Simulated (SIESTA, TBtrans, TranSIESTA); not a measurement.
# Transport through 3 layers of MgO(001) between Pd(100) leads (relaxed at zero bias, lead layers held)

Which level of theory is enough for the transmission of 3 layers of MgO(001) between Pd(100) leads (relaxed at zero bias, lead layers held)? The current runs along the third cell vector; the first and last atoms are layers of the leads.

Program: SIESTA 5.4.2, TranSIESTA 5.4.2 and TBtrans 5.4.2. Level of theory: PBE, numerical atomic orbitals (DZP), PseudoDojo norm-conserving files converted to PSML; other levels are named step by step, in the first sound run; inputs show where later runs differ. Results are calculated unless marked as measured.

In doubt: a PseudoDojo file used here is known to give poor structures and forces, which bears on pressures, cells, forces and phonons.

## 1. Starting point

The cell holds 19 atoms: 13 Pd, 3 O and 3 Mg. Its edges and angles: a = 2.786 Å, b = 2.786 Å, c = 32.300 Å, α = 90.0°, β = 90.0°, γ = 90.0°. Regions: left electrode layer, 4 atoms (4 Pd); scattering region, 11 atoms (5 Pd, 3 O and 3 Mg); right electrode layer, 4 atoms (4 Pd). The structure's axis is c.

## 2. Relaxation with the leads held

The cell was put together by a script, and a conductance hangs on how the channel binds, so the channel relaxes first, in a cell of fixed length. The input lists the atoms that are held; the electrode layers are among them, since they must match the electrode run.

RELAX.fdf

```
SystemLabel RELAX
NumberOfAtoms 19
NumberOfSpecies 3
%block ChemicalSpeciesLabel
  1 46 Pd
  2 8 O
  3 12 Mg
%endblock ChemicalSpeciesLabel
LatticeConstant 1.0 Ang
%block LatticeVectors
  2.786001 0.000000 0.000000
  0.000000 2.786001 0.000000
  0.000000 0.000000 32.300000
%endblock LatticeVectors
AtomicCoordinatesFormat Ang
%block AtomicCoordinatesAndAtomicSpecies
  0.000000 0.000000 0.985000 1
  1.393000 1.393000 2.955000 1
  0.000000 0.000000 4.925000 1
  1.393000 1.393000 6.895000 1
  0.000000 0.000000 8.865000 1
  1.393000 1.393000 10.835000 1
  1.393000 1.393000 12.985000 2
  0.000000 0.000000 12.985000 3
  0.000000 0.000000 15.165000 2
  1.393000 1.393000 15.165000 3
  1.393000 1.393000 17.345000 2
  0.000000 0.000000 17.345000 3
  1.393000 1.393000 19.495000 1
  0.000000 0.000000 21.465000 1
  1.393000 1.393000 23.435000 1
  0.000000 0.000000 25.405000 1
  1.393000 1.393000 27.375000 1
  0.000000 0.000000 29.345000 1
  1.393000 1.393000 31.315000 1
%endblock AtomicCoordinatesAndAtomicSpecies
XC.Functional GGA
XC.Authors PBE
PAO.BasisSize DZP
PAO.EnergyShift 0.01 Ry
PAO.SplitNorm 0.15
Mesh.Cutoff 250 Ry
ElectronicTemperature 800 K
Spin non-polarized
MaxSCFIterations 70
SCF.MustConverge true
SCF.DM.Tolerance 0.001
SCF.H.Tolerance 0.01 eV
SCF.Mixer.Method Pulay
SCF.Mixer.Weight 0.05
SCF.Mixer.History 10
WriteMullikenPop 1
%block kgrid.MonkhorstPack
  6 0 0 0.0
  0 6 0 0.0
  0 0 2 0.0
%endblock kgrid.MonkhorstPack
Diag.ParallelOverK true
MD.TypeOfRun Broyden
MD.Steps 16
MD.MaxForceTol 0.08 eV/Ang
MD.MaxDispl 0.15 Ang
Geometry.Must.Converge false
WriteForces true
WriteMDXmol true
%block Geometry.Constraints
  atom [1 -- 4]
  atom [16 -- 19]
%endblock Geometry.Constraints
```

Started as:

```
$ OMP_NUM_THREADS=1 mpirun -n 4 siesta RELAX.fdf > relax.out
```

The program printed:

```text
[set-up: chosen lines alone; mixer, timer, moment and ruler lines and repeats of a warning are left out throughout]
                           *  WELCOME TO SIESTA  *
reinit: Reading from file RELAX.fdf
reinit: System Label: RELAX
Semicore shell(s) with  8 electrons included in the valence for Pd
Semicore shell(s) with  8 electrons included in the valence for Mg
%block PAO.Basis                 # Define Basis set
# WARNING: This information might be incomplete!
Pd                    5                    # Species label, number of l-shells
 n=4   0   1                         # n, l, Nzeta
   2.568
   1.000
 n=5   0   2                         # n, l, Nzeta
   7.504      5.540
   1.000      1.000
 n=4   1   1                         # n, l, Nzeta
   2.914
   1.000
 n=5   1   1                         # n, l, Nzeta
   7.504
   1.000
 n=4   2   2                         # n, l, Nzeta
   4.908      3.224
   1.000      1.000
O                     2                    # Species label, number of l-shells
 n=2   0   2                         # n, l, Nzeta
   3.532      2.299
   1.000      1.000
 n=2   1   2 P   1                   # n, l, Nzeta, Polarization, NzetaPol
   4.300      2.782
   1.000      1.000
Mg                    4                    # Species label, number of l-shells
 n=2   0   1                         # n, l, Nzeta
   2.332
   1.000
 n=3   0   2                         # n, l, Nzeta
   7.124      5.248
   1.000      1.000
 n=2   1   1                         # n, l, Nzeta
   2.593
   1.000
 n=3   1   1                         # n, l, Nzeta
   7.124
   1.000
%endblock PAO.Basis
siesta: System type = bulk
initatomlists: Number of atoms, orbitals, and projectors:     19   313   297
redata: Spin configuration                          = none
redata: Mesh Cutoff                                 =   250.0000 Ry
redata: Max. number of SCF Iter                     =       70
Total number of electrons:   282.000000
siesta: k-grid: Number of k-points = 46
  [ 1 -- 4 ]
  [ 16 -- 19 ]
                        Begin Broyden opt. move =      0
Attempting to read DM from file... Failed...
InitMesh: MESH = 30 x 30 x 320 = 288000
InitMesh: Mesh cutoff (required, used) =   250.000   271.267 Ry
[...]
iscf     Eharris(eV)        E_KS(eV)     FreeEng(eV)     dDmax    Ef(eV) dHmax(eV)
   scf:    1   -54018.113053   -54109.953564   -54110.387283  1.425797 -4.844276 13.859289
   scf:    2   -53358.969177   -53871.408326   -53871.767709  0.191954 -4.958233141.206261
   scf:    3   -54053.471253   -54109.892513   -54110.332956  0.172957 -4.926402 19.133247
   scf:    4   -54108.572622   -54111.827776   -54112.273398  0.039067 -4.961136 15.081029
   scf:    5   -54107.308499   -54112.032589   -54112.479461  0.022988 -4.975033 14.890239
   scf:    6   -54114.748752   -54115.844463   -54116.307748  0.206149 -5.263194 13.943845
   scf:    7   -54115.853440   -54115.848956   -54116.312265  0.000125 -5.262848 13.924735
   scf:    8   -54117.279411   -54116.757524   -54117.222719  0.021137 -5.244306  9.959285
   scf:    9   -54102.377968   -54113.373590   -54113.843100  0.102691 -5.162023 21.915160
   scf:   10   -54118.846089   -54117.669117   -54118.139793  0.039004 -5.205830  3.475597
   scf:   11   -54117.720004   -54117.798875   -54118.267172  0.016975 -5.240427  1.576341
   scf:   12   -54117.803964   -54117.811744   -54118.281443  0.007844 -5.223855  0.719261
[... 188 or more further cycles, with the geometry moves between them ...]
   scf:    8   -54125.731682   -54114.363983   -54114.840218  0.030667 -5.475967 17.998413
   scf:    9   -54114.478739   -54114.425430   -54114.901805  0.003458 -5.470557 17.832015
   scf:   10   -54117.511815   -54116.094463   -54116.572167  0.004757 -5.466579 13.252760
   scf:   11   -54118.458016   -54117.469127   -54117.947823  0.006218 -5.462499  7.483795
   scf:   12   -54116.076757   -54116.836980   -54117.315070  0.006012 -5.453192 10.241683
   scf:   13   -54118.307383   -54117.704639   -54118.183174  0.006499 -5.442938  5.898674
   scf:   14   -54118.082311   -54118.114795   -54118.593977  0.006071 -5.443349  0.407096
   scf:   15   -54118.102063   -54118.112744   -54118.591823  0.001170 -5.442781  0.523187
   scf:   16   -54118.113685   -54118.116279   -54118.595444  0.001188 -5.442679  0.179614
   scf:   17   -54118.116445   -54118.116629   -54118.595768  0.000554 -5.442469  0.049324
   scf:   18   -54118.116645   -54118.116648   -54118.595793  0.000096 -5.442422  0.012195
   scf:   19   -54118.116637   -54118.116644   -54118.595796  0.000077 -5.442352  0.007392
SCF Convergence by DM+H criterion
max |DM_out - DM_in|         :     0.0000774179
max |H_out - H_in|      (eV) :     0.0073919094
SCF cycle converged after 19 iterations
[...]
siesta: E_KS(eV) =           -54118.1166
[...]
Max    0.076841    constrained
[...]
outcoor: Relaxed atomic coordinates (Ang):
[...]
siesta: Final energy (eV):
siesta:  Band Struct. =   -9317.630164
siesta:       Kinetic =   19757.150314
siesta:       Hartree =   15097.370664
siesta:         Edftu =       0.000000
siesta:       Eso     =       0.000000
siesta:    Ext. field =       0.000000
siesta:         Exch. =   -7998.881421
siesta:         Corr. =    -482.079414
siesta:     Bulk bias =       0.000000
siesta:   Exch.-corr. =   -8480.960836
siesta:  Ion-electron =  -51845.586692
siesta:       Ion-ion =  -28646.090095
siesta:       Ekinion =       0.000000
siesta: D3 dispersion =       0.000000
siesta:         Total =  -54118.116644
siesta:         Fermi =      -5.442352
siesta: Atomic forces (eV/Ang):
siesta:      1   -0.000002   -0.000002   -0.003521
siesta:      2    0.000002    0.000002   -0.000693
siesta:      3   -0.000002   -0.000002   -0.005290
siesta:      4    0.000000    0.000000   -0.428056
siesta:      5   -0.000001   -0.000001   -0.027795
siesta:      6   -0.000001   -0.000001   -0.032809
siesta:      7    0.000003    0.000001    0.002762
siesta:      8   -0.000002   -0.000001   -0.064171
siesta:      9   -0.000002   -0.000001    0.013812
siesta:     10    0.000001    0.000001   -0.066513
siesta:     11    0.000003    0.000002   -0.006746
siesta:     12   -0.000003   -0.000002   -0.014027
siesta:     13    0.000000   -0.000000    0.076841
siesta:     14    0.000000    0.000000    0.063466
siesta:     15    0.000000    0.000000    0.016159
siesta:     16   -0.000002   -0.000002    0.247002
siesta:     17    0.000002    0.000002    0.006096
siesta:     18   -0.000002   -0.000002    0.003854
siesta:     19    0.000001    0.000001    0.001082
siesta: ----------------------------------------
siesta:    Tot   -0.000004   -0.000006   -0.218546
[...]
WARNING: BASIS_ENTHALPY and BASIS_HARRIS_ENTHALPY files are deprecated. They will be removed in future releases.
[...]
Mulliken Atomic Populations:
Atom #   charge [q] valence [e]  Species
     1    -0.000128   18.000128  Pd
     2    -0.001287   18.001287  Pd
     3    -0.000069   18.000069  Pd
     4     0.011233   17.988767  Pd
     5     0.015151   17.984849  Pd
     6    -0.013191   18.013191  Pd
     7    -0.995810    6.995810  O
     8     0.993030    9.006970  Mg
     9    -1.084644    7.084644  O
    10     1.062412    8.937588  Mg
    11    -0.993356    6.993356  O
    12     0.997392    9.002608  Mg
    13    -0.017700   18.017700  Pd
    14     0.017487   17.982513  Pd
    15     0.009823   17.990177  Pd
    16     0.001438   17.998562  Pd
    17    -0.001296   18.001296  Pd
    18    -0.000748   18.000748  Pd
    19     0.000262   17.999738  Pd
--------------------
 Total    -0.000000
[...]
Job completed
Job completed
```

The job ended after 9 min (4 MPI ranks of Arm Neoverse V1, shared host; peak memory 1 GiB).

Relaxation path:

```tsv
step	energy less that of the first step (eV)
1	0.0000
2	-0.1779
3	-0.2383
4	-0.2532
5	-0.2716
6	-0.2783
7	-0.2860
```

The atoms that moved most (Å):

```tsv
atom	dx	dy	dz	length
Pd13	0.000	0.000	0.118	0.118
Pd6	0.000	0.000	-0.116	0.116
Pd14	0.000	0.000	0.094	0.094
Pd5	0.000	0.000	-0.074	0.074
O11	0.000	0.000	-0.065	0.065
O7	0.000	0.000	0.052	0.052
Pd15	0.000	0.000	0.045	0.045
Mg8	0.000	0.000	-0.043	0.043
```

The relaxed structure:

```xyz
19
Lattice="2.7860 0.0000 0.0000 0.0000 2.7860 0.0000 0.0000 0.0000 32.3000" Properties=species:S:1:pos:R:3 pbc="T T T"
Pd    0.0000    0.0000    0.9850
Pd    1.3930    1.3930    2.9550
Pd    0.0000    0.0000    4.9250
Pd    1.3930    1.3930    6.8950
Pd    0.0000    0.0000    8.7914
Pd    1.3930    1.3930   10.7191
O     1.3930    1.3930   13.0368
Mg    0.0000    0.0000   12.9416
O     0.0000    0.0000   15.1546
Mg    1.3930    1.3930   15.1534
O     1.3930    1.3930   17.2796
Mg    0.0000    0.0000   17.3636
Pd    1.3930    1.3930   19.6127
Pd    0.0000    0.0000   21.5592
Pd    1.3930    1.3930   23.4804
Pd    0.0000    0.0000   25.4050
Pd    1.3930    1.3930   27.3750
Pd    0.0000    0.0000   29.3450
Pd    1.3930    1.3930   31.3150
```

Numbers from this step:

* free energy: -54118.5958 eV
* Fermi energy: -5.442 eV
* orbitals: 313
* largest force component on a free atom: 0.07684 eV/Å
* geometry steps: 8

The path lists 7 of the run's 8 geometries; the energy of the last one is missing from the table. From the first geometry to the last the energy changes by -0.289 eV.

## 3. The electrode

This step: PBE, numerical atomic orbitals (DZP), PseudoDojo norm-conserving files converted to PSML; periodic bulk run (SIESTA 5.4.2).

System of this step: principal layer of the lead. It takes space group Fm-3m (No. 225, cubic). The conventional cell has a = 3.940 Å, b = 3.940 Å, c = 3.940 Å, α = 90.00°, β = 90.00°, γ = 90.00°. Nearest to Pd lie 12 Pd at 2.79 Å.

The half-infinite leads enter through self-energies, which come from the Hamiltonian of one bulk principal layer. This run also gives the lead's Fermi level, to which the junction is matched.

ELEC.fdf

```
SystemLabel ELEC
NumberOfAtoms 4
NumberOfSpecies 3
%block ChemicalSpeciesLabel
  1 46 Pd
  2 8 O
  3 12 Mg
%endblock ChemicalSpeciesLabel
LatticeConstant 1.0 Ang
%block LatticeVectors
  2.786001 0.000000 0.000000
  0.000000 2.786001 0.000000
  0.000000 0.000000 7.880000
%endblock LatticeVectors
AtomicCoordinatesFormat Ang
%block AtomicCoordinatesAndAtomicSpecies
  0.000000 0.000000 0.985000 1
  1.393000 1.393000 2.955000 1
  0.000000 0.000000 4.925000 1
  1.393000 1.393000 6.895000 1
%endblock AtomicCoordinatesAndAtomicSpecies
XC.Functional GGA
XC.Authors PBE
PAO.BasisSize DZP
PAO.EnergyShift 0.01 Ry
PAO.SplitNorm 0.15
Mesh.Cutoff 300 Ry
ElectronicTemperature 300 K
Spin non-polarized
MaxSCFIterations 200
SCF.MustConverge true
SCF.DM.Tolerance 0.0001
SCF.H.Tolerance 0.001 eV
SCF.Mixer.Method Pulay
SCF.Mixer.Weight 0.05
SCF.Mixer.History 10
WriteMullikenPop 1
%block kgrid.MonkhorstPack
  10 0 0 0.0
  0 10 0 0.0
  0 0 12 0.0
%endblock kgrid.MonkhorstPack
Diag.ParallelOverK true
TS.HS.Save true
TS.DE.Save true
```

Started as:

```
$ OMP_NUM_THREADS=1 mpirun -n 4 siesta ELEC.fdf > dzp.lead.out
```

The program printed:

```text
[set-up: chosen lines alone; mixer, timer, moment and ruler lines and repeats of a warning are left out throughout]
                           *  WELCOME TO SIESTA  *
reinit: Reading from file ELEC.fdf
reinit: System Label: ELEC
Semicore shell(s) with  8 electrons included in the valence for Pd
Semicore shell(s) with  8 electrons included in the valence for Mg
%block PAO.Basis                 # Define Basis set
# WARNING: This information might be incomplete!
Pd                    5                    # Species label, number of l-shells
 n=4   0   1                         # n, l, Nzeta
   2.568
   1.000
 n=5   0   2                         # n, l, Nzeta
   7.504      5.540
   1.000      1.000
 n=4   1   1                         # n, l, Nzeta
   2.914
   1.000
 n=5   1   1                         # n, l, Nzeta
   7.504
   1.000
 n=4   2   2                         # n, l, Nzeta
   4.908      3.224
   1.000      1.000
O                     2                    # Species label, number of l-shells
 n=2   0   2                         # n, l, Nzeta
   3.532      2.299
   1.000      1.000
 n=2   1   2 P   1                   # n, l, Nzeta, Polarization, NzetaPol
   4.300      2.782
   1.000      1.000
Mg                    4                    # Species label, number of l-shells
 n=2   0   1                         # n, l, Nzeta
   2.332
   1.000
 n=3   0   2                         # n, l, Nzeta
   7.124      5.248
   1.000      1.000
 n=2   1   1                         # n, l, Nzeta
   2.593
   1.000
 n=3   1   1                         # n, l, Nzeta
   7.124
   1.000
%endblock PAO.Basis
siesta: System type = bulk
initatomlists: Number of atoms, orbitals, and projectors:      4    76    72
redata: Spin configuration                          = none
redata: Mesh Cutoff                                 =   300.0000 Ry
redata: Max. number of SCF Iter                     =      200
Total number of electrons:    72.000000
siesta: k-grid: Number of k-points = 660
Attempting to read DM from file... Failed...
InitMesh: MESH = 30 x 30 x 90 = 81000
InitMesh: Mesh cutoff (required, used) =   300.000   320.466 Ry
[...]
iscf     Eharris(eV)        E_KS(eV)     FreeEng(eV)     dDmax    Ef(eV) dHmax(eV)
   scf:    1   -14725.057125   -14742.660327   -14742.678806  0.466434 -4.841971  2.662520
   scf:    2   -14743.026665   -14742.847388   -14742.866077  0.018898 -4.928689  2.325930
   scf:    3   -14743.662097   -14743.442503   -14743.462160  0.126323 -5.528713  0.020586
   scf:    4   -14743.442671   -14743.442655   -14743.462387  0.002523 -5.523329  0.028865
   scf:    5   -14743.442400   -14743.442531   -14743.462497  0.002480 -5.542450  0.002023
   scf:    6   -14743.442509   -14743.442523   -14743.462489  0.000555 -5.545752  0.008647
   scf:    7   -14743.442534   -14743.442532   -14743.462497  0.000511 -5.543015  0.001032
   scf:    8   -14743.442532   -14743.442532   -14743.462497  0.000015 -5.543115  0.000765
SCF Convergence by DM+H criterion
max |DM_out - DM_in|         :     0.0000151580
max |H_out - H_in|      (eV) :     0.0007646524
SCF cycle converged after 8 iterations
[...]
siesta: E_KS(eV) =           -14743.4425
[...]
Max    0.003963    constrained
[...]
siesta: Final energy (eV):
siesta:  Band Struct. =   -2363.093347
siesta:       Kinetic =    4937.401869
siesta:       Hartree =    2874.045470
siesta:         Edftu =       0.000000
siesta:       Eso     =       0.000000
siesta:    Ext. field =       0.000000
siesta:         Exch. =   -2170.449591
siesta:         Corr. =    -130.508241
siesta:     Bulk bias =       0.000000
siesta:   Exch.-corr. =   -2300.957832
siesta:  Ion-electron =  -11146.186158
siesta:       Ion-ion =   -9107.745881
siesta:       Ekinion =       0.000000
siesta: D3 dispersion =       0.000000
siesta:         Total =  -14743.442532
siesta:         Fermi =      -5.543115
[...]
WARNING: BASIS_ENTHALPY and BASIS_HARRIS_ENTHALPY files are deprecated. They will be removed in future releases.
[...]
Mulliken Atomic Populations:
Atom #   charge [q] valence [e]  Species
     1    -0.000000   18.000000  Pd
     2     0.000000   18.000000  Pd
     3    -0.000000   18.000000  Pd
     4     0.000000   18.000000  Pd
--------------------
 Total    -0.000000
[...]
Job completed
Job completed
```

It took 13 s on 4 MPI ranks; peak memory 0.73 GiB.

Numbers from this step:

```
free energy                                    : -14743.4625 eV
Fermi energy                                   : -5.543 eV
orbitals                                       : 76
largest coupling past the next principal layer : 0 eV
```

SIESTA lists orbital radii in bohr. The longest on the lead's atoms, 7.50 bohr, is 3.97 Å, so two such orbitals overlap up to 7.94 Å; the nearest atoms of layers two apart are 10.05 Å apart. The projectors of the pseudopotentials let the Hamiltonian reach a little farther than the overlap.

The open system couples each principal layer to its neighbours alone. The stored Hamiltonian has no element past the next layer.

[end of part 1 of 4]

[Logs are printed without paths, hosts, clocks, repeated set-up lines and the standing remarks that a program may print on its own settings, such as how far it seeks lower states.]

[Hosts, paths, dates, database ids (printed as entryN), source tags and the programs' standing remarks are cut or masked in the printed files.]

[The hand estimate by Mott's formula is printed only where it lies within 25 % of the full integral.]
